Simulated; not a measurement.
# Br on Nb(110): change of the work function

Aim: the work function of Nb(110) at several coverages of Br (hollow site), and the dipole that each adsorbate carries.

Program: an electronic-structure code. Level of theory: plane-wave DFT, PBE, built-in PAW. Results are calculated unless marked as measured.

**1. The starting structure**

The cell holds 4 atoms: 4 Nb. Cell: a = 2.858 Å, b = 2.858 Å, c = 25.000 Å, α = 90.0°, β = 90.0°, γ = 70.5°. Vacuum lies along c.

**2. The clean slab**

The bare slab comes first, as the zero from which every change is counted. The two lowest layers are held at bulk places and the upper ones relax. The dipole correction removes the false field that a one-sided slab makes across the periodic vacuum, so each face gets a flat vacuum level of its own.

The input, input.yaml:

```yaml
crystal:
  lattice:
    - [2.3334523779, -1.65, 0.0]
    - [2.3334523779, 1.65, 0.0]
    - [0.0, 0.0, 25.0003571337]
  atoms:
    - { symbol: Nb, position: [0.0, 0.0, 0.3599948573] }
    - { symbol: Nb, position: [0.5, 0.5, 0.4533316191] }
    - { symbol: Nb, position: [0.0, 0.0, 0.5466683809] }
    - { symbol: Nb, position: [0.5, 0.5, 0.6400051427] }
kpoints:
  mp_grid: { grid: [12, 12, 1] }
hamiltonian:
  xc: pbe
scf:
  occupations: { method: fermi_dirac, width: 0.1 }
  convergence: { dr2_threshold: 1.0e-08 }
efield:
  axis: 3
  dipole_correction: true
  ramp_position: 0.97
  ramp_width: 0.06
relax:
  f_tol: 0.02
  max_steps: 60
  constraints: [{ sites: [0, 1] }]
output:
  write_potential: true
  write_density: true
  volumetric_format: npy
```

Command:

```bash
> dft run input.yaml --threads 4 --pin off --max-ram 16384MiB --backend cpu --events-out ev --progress --plain --runs-dir out
```

Numbers of over 12 decimals in the logs are rounded to 6 here.

Output:

```text
Engine: dft, aarch64-unknown-linux-gnu
Pseudopotentials: kind: paw
Pseudopotential: Nb, paw, valence charge 13, recommended cutoff 420 eV (normal), Nb.paw
Functional definition: PBE
  parameter kappa = 0.804
  parameter beta = 0.066725
  exchange = pbe_x(kappa = kappa, mu = beta*pi^2/3)
  correlation = pbe_c(beta = beta)
Crystal: 4 atoms, lattice volume = 192.513 Å³
Basis set: ecut = 420 eV, 3769 PW (Γ), exchange–correlation on 40×40×360 points (8 copies of the dense FFT grid, shifted against one another)
Bands: 32, of which v1, the nominal top of the filled ones, is band 26 counted from 1 (25 counted from 0)
Symmetry: 4 space group operations
k-points: 43 of 144
Non-local potential: Nb, projectors of the file, l = 0: 3, l = 1: 2, l = 2: 2, l = 3: 1
PAW form: soft (Blöchl's): semilocal exchange-correlation on the pseudo side does not see the compensation charge
PAW one-centre angular grid: Nb, 590 points (default); XC on 64 Gauss nodes
Initial density: superposition of atomic densities (neutral atoms: chi_scale 0, normalization atom), corrected by the library's trained network
Initial wavefunctions: pseudopotential atomic-orbital guess
Functional: x = pbe(κ = 0.804, μ = 0.219515), c = pbe(β = 0.066725)
SCF iter   1: F=—  HF=-18207.315250 eV  |F-HF|=—  |Δ(HF+E_count)|=         —  Δρ=9.75e-3  dr2=3.31e0  ethr=1.77e-3  p=0.000 e·Å  D=2.85e-14 V/Å  ΔV_dip=-0.00 eV  dr2_dipole=3.46e-7  V_vac-E_F(+/−)=4.87/4.87 eV  ⟨swp⟩=7.8  Hψ=6620  notcnv=0
efield: sawtooth ramp at fractional position 0.9700 (set: `efield.ramp_position`, or a place that a band, a saddle search or an elastic batch's reference lends), width 0.0600; the density the first Hamiltonian is built on has a dipole p = 0.000 e·Å; the dipole correction subtracts the counter field D = 2.85e-14 V/Å, which shifts the + side's vacuum level by -0.00 eV against the − side's; the planar-averaged density in the ramp window peaks in size at 3.8e-6 e/Å³
preconditioner: auto → LDOS  [metal: Δε(μ)=0.022 eV  Ē_g=3.353 eV  σ=0.100 eV  W_gap=0.06  n_scr=16 (ndim 8)  ℏωp=12.0 eV  f_vac=0.550  D(μ)=4.82/eV (n_scr^D=16)  β→1.0]
SCF iter   2: F=—  HF=-18207.212039 eV  |F-HF|=—  |Δ(HF+E_count)|=   1.03e-1  Δρ=3.07e-3  dr2=1.93e-1  ethr=1.77e-3  p=-0.000 e·Å  D=-8.90e-6 V/Å  ΔV_dip=0.00 eV  dr2_dipole=7.29e-7  V_vac-E_F(+/−)=4.49/4.49 eV  ⟨swp⟩=2.1  Hψ=1844  notcnv=0
SCF iter   3: F=—  HF=-18207.208754 eV  |F-HF|=—  |Δ(HF+E_count)|=   3.28e-3  Δρ=5.93e-4  dr2=5.77e-3  ethr=3.70e-4  p=-0.000 e·Å  D=-3.40e-6 V/Å  ΔV_dip=0.00 eV  dr2_dipole=4.10e-8  V_vac-E_F(+/−)=4.55/4.55 eV  ⟨swp⟩=1.2  Hψ=1387  notcnv=0
SCF iter   4: F=—  HF=-18207.208629 eV  |F-HF|=—  |Δ(HF+E_count)|=   1.26e-4  Δρ=1.54e-4  dr2=7.62e-5  ethr=1.11e-5  p=0.000 e·Å  D=1.34e-7 V/Å  ΔV_dip=-0.00 eV  dr2_dipole=3.51e-10  V_vac-E_F(+/−)=4.53/4.53 eV  ⟨swp⟩=2.0  Hψ=1725  notcnv=0
SCF iter   5: F=—  HF=-18207.208643 eV  |F-HF|=—  |Δ(HF+E_count)|=   1.47e-5  Δρ=3.90e-5  dr2=6.01e-6  ethr=1.46e-7  p=0.000 e·Å  D=1.81e-7 V/Å  ΔV_dip=-0.00 eV  dr2_dipole=6.51e-11  V_vac-E_F(+/−)=4.53/4.53 eV  ⟨swp⟩=2.6  Hψ=2386  notcnv=0
SCF iter   6: F=—  HF=-18207.208496 eV  |F-HF|=—  |Δ(HF+E_count)|=   1.47e-4  Δρ=1.47e-5  dr2=2.08e-6  ethr=1.16e-8  p=-0.000 e·Å  D=-1.62e-7 V/Å  ΔV_dip=0.00 eV  dr2_dipole=6.95e-12  V_vac-E_F(+/−)=4.53/4.53 eV  ⟨swp⟩=3.0  Hψ=2770  notcnv=0
SCF iter   7: F=—  HF=-18207.208496 eV  |F-HF|=—  |Δ(HF+E_count)|=   1.30e-7  Δρ=4.32e-6  dr2=5.36e-8  ethr=4.00e-9  p=-0.000 e·Å  D=-7.89e-8 V/Å  ΔV_dip=0.00 eV  dr2_dipole=7.06e-14  V_vac-E_F(+/−)=4.53/4.53 eV  ⟨swp⟩=2.1  Hψ=1842  notcnv=0
SCF iter   8: F=-18207.208496 eV  HF=-18207.208496 eV  |F-HF|=1.09e-8  |Δ(HF+E_count)|=   6.18e-8  Δρ=1.14e-6  dr2=3.94e-9  ethr=1.92e-11  p=-0.000 e·Å  D=-4.82e-8 V/Å  ΔV_dip=0.00 eV  dr2_dipole=6.75e-14  V_vac-E_F(+/−)=4.53/4.53 eV  ⟨swp⟩=10.7  Hψ=10041  notcnv=0
SCF 1 converged in 8 iterations: F = -18207.208496 eV  dr2 = 3.94e-9
  greatest PAW one-centre occupation: 0.998 electrons in one spin orbital (limit 2), on the Nb atom at site 1 (counted from 0), in its partial waves of l = 0
relax step   1: F+E_penalty+E_count = -18207.20849629 eV  Δ(F+E_penalty+E_count) = +0.000e0 eV  max|allowed force component| = 3.894e-1 eV/Å  Δτ_max = 0.0000 Å  (8 SCF iters, accepted)
Initial density: handed on by an earlier stage of this run
Initial wavefunctions: those handed on with the density
iter 1 solved again at ethr=8.91e-4 eV; its pass at ethr=3.10e-3 eV (dr2=4.63e-1 eV) is discarded
SCF iter   1: F=—  HF=-18207.238086 eV  |F-HF|=—  |Δ(HF+E_count)|=         —  Δρ=7.19e-3  dr2=5.38e-1  ethr=8.91e-4  p=0.000 e·Å  D=2.41e-7 V/Å  ΔV_dip=-0.00 eV  dr2_dipole=3.75e-2  V_vac-E_F(+/−)=4.55/4.55 eV  ⟨swp⟩=1.5  Hψ=5041  notcnv=0
efield: sawtooth ramp at fractional position 0.9700 (set: `efield.ramp_position`, or a place that a band, a saddle search or an elastic batch's reference lends), width 0.0600; the density the first Hamiltonian is built on has a dipole p = 0.000 e·Å; the dipole correction subtracts the counter field D = 2.41e-7 V/Å, which shifts the + side's vacuum level by -0.00 eV against the − side's; the planar-averaged density in the ramp window peaks in size at 1.7e-6 e/Å³
eigensolver tolerance schedule calibrated: the retry pair's looser diagonalisation under-reported the residual by θ = 0.14 (0.26/decade); ethr = c·dr2/N_el runs at the constant in force after the calibration composes with the one it found (an armed cap, an earlier calibration), c = 1.5e-2
preconditioner: auto → LDOS  [metal: Δε(μ)=0.018 eV  Ē_g=3.370 eV  σ=0.100 eV  W_gap=0.04  n_scr=16 (ndim 8)  ℏωp=12.0 eV  f_vac=0.554  D(μ)=5.21/eV (n_scr^D=16)  β→1.0]
SCF iter   2: F=—  HF=-18207.209043 eV  |F-HF|=—  |Δ(HF+E_count)|=   2.90e-2  Δρ=3.22e-3  dr2=5.71e-2  ethr=1.58e-4  p=0.007 e·Å  D=6.44e-3 V/Å  ΔV_dip=-0.16 eV  dr2_dipole=5.95e-4  V_vac-E_F(+/−)=4.37/4.53 eV  ⟨swp⟩=3.3  Hψ=2989  notcnv=0
SCF iter   3: F=—  HF=-18207.204924 eV  |F-HF|=—  |Δ(HF+E_count)|=   4.12e-3  Δρ=1.43e-3  dr2=1.52e-2  ethr=1.68e-5  p=0.003 e·Å  D=2.81e-3 V/Å  ΔV_dip=-0.07 eV  dr2_dipole=7.68e-6  V_vac-E_F(+/−)=4.46/4.54 eV  ⟨swp⟩=3.1  Hψ=2994  notcnv=0
SCF iter   4: F=—  HF=-18207.202553 eV  |F-HF|=—  |Δ(HF+E_count)|=   2.37e-3  Δρ=3.42e-4  dr2=7.98e-4  ethr=4.45e-6  p=0.004 e·Å  D=3.39e-3 V/Å  ΔV_dip=-0.08 eV  dr2_dipole=2.67e-7  V_vac-E_F(+/−)=4.44/4.53 eV  ⟨swp⟩=2.6  Hψ=2412  notcnv=0
SCF iter   5: F=—  HF=-18207.202529 eV  |F-HF|=—  |Δ(HF+E_count)|=   2.35e-5  Δρ=9.09e-5  dr2=2.93e-5  ethr=2.34e-7  p=0.004 e·Å  D=3.58e-3 V/Å  ΔV_dip=-0.09 eV  dr2_dipole=4.90e-7  V_vac-E_F(+/−)=4.44/4.53 eV  ⟨swp⟩=3.2  Hψ=2733  notcnv=0
SCF iter   6: F=—  HF=-18207.202389 eV  |F-HF|=—  |Δ(HF+E_count)|=   1.40e-4  Δρ=2.49e-5  dr2=4.44e-6  ethr=8.60e-9  p=0.004 e·Å  D=3.50e-3 V/Å  ΔV_dip=-0.09 eV  dr2_dipole=1.74e-6  V_vac-E_F(+/−)=4.44/4.53 eV  ⟨swp⟩=3.0  Hψ=2702  notcnv=0
SCF iter   7: F=—  HF=-18207.202390 eV  |F-HF|=—  |Δ(HF+E_count)|=   4.75e-7  Δρ=7.49e-6  dr2=1.67e-7  ethr=1.30e-9  p=0.004 e·Å  D=3.50e-3 V/Å  ΔV_dip=-0.09 eV  dr2_dipole=3.59e-9  V_vac-E_F(+/−)=4.44/4.53 eV  ⟨swp⟩=2.7  Hψ=2651  notcnv=0
SCF iter   8: F=-18207.202390 eV  HF=-18207.202390 eV  |F-HF|=1.21e-8  |Δ(HF+E_count)|=   1.49e-7  Δρ=1.97e-6  dr2=9.33e-9  ethr=2.94e-12  p=0.004 e·Å  D=3.48e-3 V/Å  ΔV_dip=-0.09 eV  dr2_dipole=2.89e-9  V_vac-E_F(+/−)=4.44/4.53 eV  ⟨swp⟩=8.0  Hψ=10634  notcnv=0
SCF 2 converged in 8 iterations: F = -18207.202390 eV  dr2 = 9.33e-9
  greatest PAW one-centre occupation: 0.998 electrons in one spin orbital (limit 2), on the Nb atom at site 2 (counted from 0), in its partial waves of l = 0
relax step   2: F+E_penalty+E_count = -18207.20238996 eV  Δ(F+E_penalty+E_count) = +6.106e-3 eV  max|allowed force component| = 5.460e-1 eV/Å  Δτ_max = 0.1121 Å  (8 SCF iters, rejected (line search))
SCF iter   1: F=—  HF=-18207.232312 eV  |F-HF|=—  |Δ(HF+E_count)|=         —  Δρ=3.81e-3  dr2=1.71e-1  ethr=2.81e-3  p=0.004 e·Å  D=3.48e-3 V/Å  ΔV_dip=-0.09 eV  dr2_dipole=1.74e-2  V_vac-E_F(+/−)=4.43/4.51 eV  ⟨swp⟩=3.3  Hψ=2664  notcnv=0
efield: sawtooth ramp at fractional position 0.9700 (set: `efield.ramp_position`, or a place that a band, a saddle search or an elastic batch's reference lends), width 0.0600; the density the first Hamiltonian is built on has a dipole p = 0.004 e·Å; the dipole correction subtracts the counter field D = 3.48e-3 V/Å, which shifts the + side's vacuum level by -0.09 eV against the − side's; the planar-averaged density in the ramp window peaks in size at 6.3e-7 e/Å³
preconditioner: auto → LDOS  [metal: Δε(μ)=0.008 eV  Ē_g=3.319 eV  σ=0.100 eV  W_gap=0.02  n_scr=16 (ndim 8)  ℏωp=12.0 eV  f_vac=0.550  D(μ)=5.23/eV (n_scr^D=16)  β→1.0]
SCF iter   2: F=—  HF=-18207.224856 eV  |F-HF|=—  |Δ(HF+E_count)|=   7.46e-3  Δρ=1.60e-3  dr2=1.23e-2  ethr=3.28e-4  p=0.001 e·Å  D=6.92e-4 V/Å  ΔV_dip=-0.02 eV  dr2_dipole=1.65e-4  V_vac-E_F(+/−)=4.51/4.53 eV  ⟨swp⟩=2.0  Hψ=2164  notcnv=0
SCF iter   3: F=—  HF=-18207.224244 eV  |F-HF|=—  |Δ(HF+E_count)|=   6.13e-4  Δρ=7.77e-4  dr2=4.90e-3  ethr=2.36e-5  p=0.002 e·Å  D=2.17e-3 V/Å  ΔV_dip=-0.05 eV  dr2_dipole=2.59e-4  V_vac-E_F(+/−)=4.47/4.53 eV  ⟨swp⟩=3.0  Hψ=2617  notcnv=0
SCF iter   4: F=—  HF=-18207.223479 eV  |F-HF|=—  |Δ(HF+E_count)|=   7.65e-4  Δρ=1.96e-4  dr2=2.48e-4  ethr=9.42e-6  p=0.002 e·Å  D=1.60e-3 V/Å  ΔV_dip=-0.04 eV  dr2_dipole=3.10e-5  V_vac-E_F(+/−)=4.49/4.53 eV  ⟨swp⟩=2.2  Hψ=1964  notcnv=0
SCF iter   5: F=—  HF=-18207.223472 eV  |F-HF|=—  |Δ(HF+E_count)|=   6.98e-6  Δρ=5.31e-5  dr2=1.59e-5  ethr=4.77e-7  p=0.001 e·Å  D=1.41e-3 V/Å  ΔV_dip=-0.04 eV  dr2_dipole=1.61e-7  V_vac-E_F(+/−)=4.49/4.53 eV  ⟨swp⟩=2.1  Hψ=1981  notcnv=0
SCF iter   6: F=—  HF=-18207.223476 eV  |F-HF|=—  |Δ(HF+E_count)|=   4.05e-6  Δρ=1.30e-5  dr2=6.58e-7  ethr=3.06e-8  p=0.002 e·Å  D=1.41e-3 V/Å  ΔV_dip=-0.04 eV  dr2_dipole=8.08e-8  V_vac-E_F(+/−)=4.49/4.53 eV  ⟨swp⟩=2.4  Hψ=2238  notcnv=0
SCF iter   7: F=—  HF=-18207.223328 eV  |F-HF|=—  |Δ(HF+E_count)|=   1.48e-4  Δρ=4.71e-6  dr2=9.91e-8  ethr=1.27e-9  p=0.001 e·Å  D=1.40e-3 V/Å  ΔV_dip=-0.04 eV  dr2_dipole=1.72e-8  V_vac-E_F(+/−)=4.49/4.53 eV  ⟨swp⟩=3.0  Hψ=2706  notcnv=0
SCF iter   8: F=-18207.223328 eV  HF=-18207.223328 eV  |F-HF|=7.40e-9  |Δ(HF+E_count)|=   5.84e-8  Δρ=1.53e-6  dr2=8.89e-9  ethr=1.92e-11  p=0.001 e·Å  D=1.41e-3 V/Å  ΔV_dip=-0.04 eV  dr2_dipole=7.79e-10  V_vac-E_F(+/−)=4.49/4.53 eV  ⟨swp⟩=8.6  Hψ=10247  notcnv=0
SCF 3 converged in 8 iterations: F = -18207.223328 eV  dr2 = 8.89e-9
relax step   3: F+E_penalty+E_count = -18207.22332794 eV  Δ(F+E_penalty+E_count) = -1.483e-2 eV  max|allowed force component| = 4.453e-3 eV/Å  Δτ_max = 0.0537 Å  (8 SCF iters, accepted)
NSCF: frozen V_eff on 43 k-points
the search or the solves at the SCF's close seem to have found levels that the self-consistency loop had missed (the run counts 1). By its estimate they hold under 1e-12 electrons; where the run keeps them, the occupations were computed again with them
WARN: The output density's exchange-correlation potential varies sharply where the density is thin. Do not read a vacuum level from v_tot or v_xc, or from such a field of the output density. On a cell that repeats whose density bears no net charge and no dipole along the vacuum's axis use v_es (v_loc + v_h of the components); under efield.dipole_correction with no amplitude use v_es + v_field, which holds any externa [...]
SCF converged after 8 iterations
Free energy (F): -18207.223328 eV
Harris-Foulkes:  -18207.223328 eV  (|F-HF|=7.40e-9)
Internal energy: -18207.049194 eV  (E = F + TS)
E sigma→0 (E₀):  -18207.136261 eV
Entropy (-TS):   -0.174134 eV (-43.533 meV/atom)
Fermi energy:    4.006922 eV
Dipole field:    D = 0.001448 V/Å  (p = 0.001540 e·Å, saw-weighted, corrected)
Work function:   Φ+ = 4.4924 eV   Φ− = 4.5286 eV
Levels:          The Fermi level and band energies are counted from a zero that moves with the ramp; work functions are not
--- Per-component energies (eV) ---
  E_band       = -991.310328
  E_kinetic    = 1574.965990
  E_local      = -56308.310229  (includes V_loc(G=0)·N_el)
  E_nonlocal   = 481.684187
  E_hartree    = 27269.689687
  E_xc         = -699.311284
  E_vxc        = -847.940007  (∫ρ·V_xc dr)
  E_paw        = -12294.007992  (= ΣΔE_a)
  E_vpaw       = -431.089472  (= ΣTr[D̂ρ^β])
  E_aug_tail   = 0.000027  (compensation charges beyond the density's cutoff)
  E_efield     = 0.000001  (sawtooth field / dipole correction)
  E_vefield    = 0.000464  (∫n·V_field dr)
  E_ewald      = 21768.240419
  E_smearing   = -0.174134  (= −TS)
  E_closure    = -0.000000  (closes the sum)
  Σ components = -18207.223328   (vs F -18207.223328, Δ=0.00e0)
--- Forces (eV/Å), atoms counted from 1 ---
  atom   1  Nb     0.00000000     0.00000000     0.34062080
  atom   2  Nb     0.00000000     0.00000000    -0.33312820
  atom   3  Nb     0.00000000     0.00000000    -0.00306116
  atom   4  Nb     0.00000000     0.00000000    -0.00445260
  max |Σ_I F_I| component: 2.12e-5 eV/Å
--- Band table (eV; the first three rows and the last of 43) ---
  k-point 0: bands = [... 22 lower, 3.4466, 3.5123, 3.6764, 4.0611, 4.1727, 4.6389, 4.6520, 5.6784, ... 2 higher]
  k-point 1: bands = [... 22 lower, 3.4048, 3.4548, 3.6401, 4.0028, 4.2565, 4.3791, 4.7400, 5.2644, ... 2 higher]
  k-point 2: bands = [... 22 lower, 3.1785, 3.3530, 3.5747, 3.7357, 3.8698, 4.4583, 4.7888, 5.0334, ... 2 higher]
  k-point 42: bands = [... 22 lower, 2.6735, 3.3174, 3.8761, 5.5518, 5.7661, 6.0386, 6.2753, 6.6835, ... 2 higher]
--- Relaxed structure (3 steps of the walk, 2 accepted, 0 SCFs on fresh bases) ---
  F+E_penalty+E_count = -18207.22332794 eV   max|allowed force component| = 4.453e-3 eV/Å
  atoms:
    - { symbol: Nb, position: [0.0, 0.0, 0.359995] }
    - { symbol: Nb, position: [0.5, 0.5, 0.4533316191] }
    - { symbol: Nb, position: [0.0, 0.0, 0.547835] }
    - { symbol: Nb, position: [0.5, 0.5, 0.637856] }
```

Elapsed: 17 s, on 4 threads of Arm Neoverse V1, shared host; peak memory 0.56 GiB.

The steps of the relaxation:

| step | energy less that of the first step (eV) | largest force component (eV/Å) |
| --- | --- | --- |
| 1 | 0.0000 | 0.3894 |
| 2 | 0.0061 | 0.5460 |
| 3 | -0.0148 | 0.0045 |

Relaxation step 2 was tried and not accepted.

The run keeps the 4 symmetry operations that it works with, so distortions that break them were not tested.

The atoms that moved most (Å):

| atom | dx | dy | dz | length |
| --- | --- | --- | --- | --- |
| Nb4 | 0.000 | 0.000 | -0.054 | 0.054 |
| Nb3 | 0.000 | 0.000 | 0.029 | 0.029 |

Final coordinates:

```xyz
4
Lattice="2.3335 -1.6500 0.0000 2.3335 1.6500 0.0000 0.0000 0.0000 25.0004" Properties=species:S:1:pos:R:3
Nb    0.0000    0.0000    9.0000
Nb    2.3335    0.0000   11.3335
Nb    0.0000    0.0000   13.6961
Nb    2.3335    0.0000   15.9466
```

This step gave:

```yaml
energy_at_zero_smearing: -18207.1363 eV
work_function_upper_face: 4.492 eV
work_function_lower_face: 4.529 eV
dipole_along_the_normal: 0.001540 e·Å
step_between_the_vacuum_levels: -0.03620 eV
```

Running mean over 2.333 Å of the planar mean; the ramp of the sawtooth is left out. The electron's electrostatic potential energy less the Fermi level by z:

z (Å), electron's electrostatic potential energy less the Fermi level (eV) and a bar from the least value:
```
        4        4.5 ##############################
        5        4.5 ##############################
        6        4.3 ##############################
        7        2.8 ###########################
        8       -5.9 ###########
        9      -11.0 #
       10      -11.0 ##
       11      -10.9 ##
       12      -10.8 ##
       13      -10.7 ##
       14      -11.2 #
       15      -11.8 
       16      -11.1 #
       17       -5.3 ############
       18        3.0 ###########################
       19        4.3 ##############################
       20        4.5 ##############################
       21        4.5 ##############################
```

The relaxation took 3 steps and lowered the energy by 0.015 eV; the largest force on the free atoms ends at 0.0045 eV/Å.

The work function of the upper face is 4.49 eV.

[end of part 1 of 4]

[Logs are printed without paths, hosts, clocks, repeated set-up lines and the standing remarks that a program may print on its own settings, such as how far it seeks lower states.]

[Hosts, paths, dates, database ids (printed as entryN), source tags and the programs' standing remarks are cut or masked in the printed files.]

[Maps of the electrostatic potential energy from the program leave out the sawtooth potential of an applied field or a dipole correction, so their vacuum need not be flat; planar profiles and work functions include it.]
